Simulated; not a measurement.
```
! title: Simulated STM of Pd(100)-p(2x2)-P, hollow site
! method: plane-wave DFT, r2SCAN, built-in PAW; Tersoff-Hamann images (and 3 further levels or steps)
! program: unnamed code
! settings of one run: cutoff 500 eV, 12×12×1 k-mesh, Fermi-Dirac occupations, smearing width 0.05 eV, surface Pd(100)-p(2x2)-P, hollow site, biases (-0.05, -0.4, -1.2, 0.05, 0.4, 1.2) V, heights (2.5, 4) Å, PAW set soft 2
! cost: 6 runs, 36 min in all on 4 threads of Arm Neoverse V1, shared host (the runs of this entry)
! notes: The program’s warnings: xc potential rough in thin density. Windows of 0.1 eV or less hold few states of the mesh, so their images are sensitive to sampling. The in-plane cell was held at the value typed in, not relaxed. Spin-orbit coupling is left out, which matters for the bands of elements this heavy.
! work function: 5.23 eV
! filled states, sample bias -0.05 V, setpoint the mean density at 2.5 Å: corrugation 0.45 Å, highest over P
! filled states, sample bias -0.05 V, setpoint the mean density at 4 Å: corrugation 0.14 Å, highest over P
! filled states, sample bias -0.4 V, setpoint the mean density at 2.5 Å: corrugation 1.0 Å, highest over P
! filled states, sample bias -0.4 V, setpoint the mean density at 4 Å: corrugation 0.71 Å, highest over P
! filled states, sample bias -1.2 V, setpoint the mean density at 2.5 Å: corrugation 0.91 Å, highest over P
! filled states, sample bias -1.2 V, setpoint the mean density at 4 Å: corrugation 0.63 Å, highest over P
! empty states, sample bias +0.05 V, setpoint the mean density at 2.5 Å: corrugation 1.1 Å, highest over P
! empty states, sample bias +0.05 V, setpoint the mean density at 4 Å: corrugation 0.75 Å, highest over P
! empty states, sample bias +0.4 V, setpoint the mean density at 2.5 Å: corrugation 0.95 Å, highest over P
! empty states, sample bias +0.4 V, setpoint the mean density at 4 Å: corrugation 0.63 Å, highest over P
! empty states, sample bias +1.2 V, setpoint the mean density at 2.5 Å: corrugation 1.0 Å, highest over P
! empty states, sample bias +1.2 V, setpoint the mean density at 4 Å: corrugation 0.70 Å, highest over P
CELL_PARAMETERS angstrom
5.50129 0.00000 0.00000
0.00000 5.50129 0.00000
0.00000 0.00000 24.41950
ATOMIC_POSITIONS crystal
Pd 0.25000 0.25000 0.34808
Pd 0.25000 0.75000 0.34808
Pd 0.75000 0.25000 0.34808
Pd 0.75000 0.75000 0.34808
Pd 0.00000 0.00000 0.42773
Pd 0.00000 0.50000 0.42773
Pd 0.50000 0.00000 0.42773
Pd 0.50000 0.50000 0.42773
Pd 0.25000 0.25000 0.50795
Pd 0.25000 0.75000 0.50866
Pd 0.75000 0.25000 0.50866
Pd 0.75000 0.75000 0.50850
Pd 0.99476 0.99476 0.59152
Pd 0.99476 0.50524 0.59152
Pd 0.50524 0.99476 0.59152
Pd 0.50524 0.50524 0.59152
P 0.25000 0.25000 0.63333
```

[Logs are printed without paths, hosts, clocks, repeated set-up lines and the standing remarks that a program may print on its own settings, such as how far it seeks lower states.]

[Hosts, paths, dates, database ids (printed as entryN), source tags and the programs' standing remarks are cut or masked in the printed files.]
